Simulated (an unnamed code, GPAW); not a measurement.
# 1T-MnS2 under 1T-ZrO2, AA': dipole along the normal against field, fitted and tested on a withheld row

System: 1T-MnS2 under 1T-ZrO2, AA', 2 S, 1 Mn, 2 O and 1 Zr in the cell. Cell as run: a = 3.276, b = 3.276, c = 23.360 Å, angles 90.0, 90.0, 120.0°, 6 atoms.

Method: unnamed-code plane waves; layer without images along its normal, relaxation of atoms and in-plane cell, with D3(BJ) dispersion; induced dipole against applied field (GPAW 26.7.0 and the unnamed code). Settings shared by all rows: cutoff 500 eV. One magnetic start was tried; another order may lie lower. The layer's cell and atoms come from the relaxation; spin-orbit coupling and temperature are left out.

Computed values, one withheld:

| field (V/Å) | dipole along the normal (e·Å) |
| --- | --- |
| -0.2 | -0.0831 |
| -0.1 | -0.0432 |
| -0.05 | -0.0232 |
| 0 | -0.0038 |
| 0.05 | 0.0167 |
| 0.1 | 0.0367 |
| 0.2 | 0.0767 |
| 0.3 | ? |

**Question.** Fit the rows given and predict the dipole along the normal at field = 0.3 V/Å.

**Law.** In a weak field the induced dipole is proportional to the field, so the points should lie on a straight line whose intercept is the permanent dipole. In symbols, p = c0 + c1 F, with dipole along the normal in e·Å.

**Fit.** Least squares on 7 rows: the means are -3.9651e-18 for F and -0.00331429 for the value; the sums about the means are Sxx = 0.105 and Sxy = 0.041945. So c1 = Sxy/Sxx = 0.399476 and c0 = -0.00331429 − c1 × (-3.9651e-18) = -0.0033143.

| field (V/Å) | computed | fit | computed − fit |
| --- | --- | --- | --- |
| -0.2 | -0.0831 | -0.08321 | 0.00011 |
| -0.1 | -0.0432 | -0.04326 | 0.00006 |
| -0.05 | -0.0232 | -0.02329 | 0.00009 |
| 0 | -0.0038 | -0.00331 | -0.00049 |
| 0.05 | 0.0167 | 0.01666 | 0.00004 |
| 0.1 | 0.0367 | 0.03663 | 0.00007 |
| 0.2 | 0.0767 | 0.07658 | 0.00012 |

The slope, 0.399 e Å²/V, is the response of the cell; times 14.40 eV Å it is a polarisability volume α of 5.75 Å³. Over the cell's area of 9.292 Å², 4πα/A = 7.78 Å, which in a slab model is d (1 − 1/ε).

**Prediction.** At field = 0.3 V/Å the law predicts 0.11653 e·Å. The computed value is 0.1168 e·Å, 0.00027 above the prediction (0.2 % of it). The row lies beyond the fitted rows, so this is an extrapolation. The miss is 1.4 times the rms residual of the fit, 0.00020.

Wall times in the study that this comes from, which may hold more runs than are used here (GPAW, whole script, PBE, spin-polarised, ZrMnS2O2, 6 atoms, k-mesh 12×12, cutoff 500 eV): 8 runs, 3.3 to 11 min each, on 1 thread of Intel Xeon 6975P-C (Granite Rapids), shared host.

[Hosts, paths, dates, database ids (printed as entryN), source tags and the programs' standing remarks are cut or masked in the printed files.]
